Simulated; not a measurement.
## 1T-CoCl2 under 1T-TiSSe, AA: dipole of the cell against applied field, fitted and tested on a withheld row

System: 1T-CoCl2 under 1T-TiSSe, AA, 2 Cl, 1 Co, 1 Se, 1 Ti and 1 S in the cell. Cell as run: a = 3.488, b = 3.488, c = 26.799 Å, angles 90.0, 90.0, 120.0°, 6 atoms. From the study “Stack of 1T-CoCl2 under 1T-TiSSe, unshifted in a perpendicular field”.

Method: plane-wave DFT, PBE+U-D3(BJ), built-in PAW; response to a field along the normal, atoms held. The program's warnings: filled band counts differ across k points, stability check not made and xc potential rough in thin density. There is no gap over 0.03 eV, with or without the field. Spin-orbit coupling is left out.

Computed values, one withheld:

| applied field (V/Å) | dipole of the cell (e·Å) |
| --- | --- |
| -0.25 | -0.1419 |
| -0.03 | -0.0255 |
| 0 | -0.0096 |
| 0.03 | 0.0063 |
| 0.15 | ? |
| 0.25 | 0.1229 |

Q: What dipole of the cell should the row at applied field = 0.15 V/Å hold? Fit a suitable law to the other rows.

**Law.** In a weak field the induced dipole is proportional to the field, so the points should lie on a straight line whose intercept is the permanent dipole. In symbols, p = c0 + c1 F, with dipole of the cell in e·Å.

**Fit.** Least squares on 5 rows: the means are 0 for F and -0.00956 for the value; the sums about the means are Sxx = 0.1268 and Sxy = 0.067154. So c1 = Sxy/Sxx = 0.529606 and c0 = -0.00956 − c1 × 0 = -0.00956.

| applied field (V/Å) | computed | fit | computed − fit |
| --- | --- | --- | --- |
| -0.25 | -0.1419 | -0.14196 | 0.00006 |
| -0.03 | -0.0255 | -0.02545 | -0.00005 |
| 0 | -0.0096 | -0.00956 | -0.00004 |
| 0.03 | 0.0063 | 0.00633 | -0.00003 |
| 0.25 | 0.1229 | 0.12284 | 0.00006 |

The slope, 0.53 e Å²/V, is the response of the cell; times 14.40 eV Å it is a polarisability volume α of 7.63 Å³. Over the cell's area of 10.54 Å², 4πα/A = 9.09 Å, which in a slab model is d (1 − 1/ε).

**Prediction.** At applied field = 0.15 V/Å the law predicts 0.06988 e·Å. The computed value is 0.0698 e·Å, 0.00008 below the prediction (0.1 % of it). The row lies between fitted rows, so this is an interpolation. The miss is 1.6 times the rms residual of the fit, 0.00005.

Wall times in the study that this comes from, which may hold more runs than are used here (PBE+U-D3(BJ), spin-polarised, TiCoSeSCl2, 6 atoms, k-mesh 18×18×1, cutoff 420 eV), all on 4 threads of Arm Neoverse V1, shared host:

| run | runs | wall time |
| --- | --- | --- |
| SCF, bands and DOS | 2 | 3.5 to 3.6 min each |
| SCF and bands | 4 | 3.6 to 3.7 min each |

[Hosts, paths, dates, database ids (printed as entryN), source tags and the programs' standing remarks are cut or masked in the printed files.]

[Maps of the electrostatic potential energy from the program leave out the sawtooth potential of an applied field or a dipole correction, so their vacuum need not be flat; planar profiles and work functions include it.]
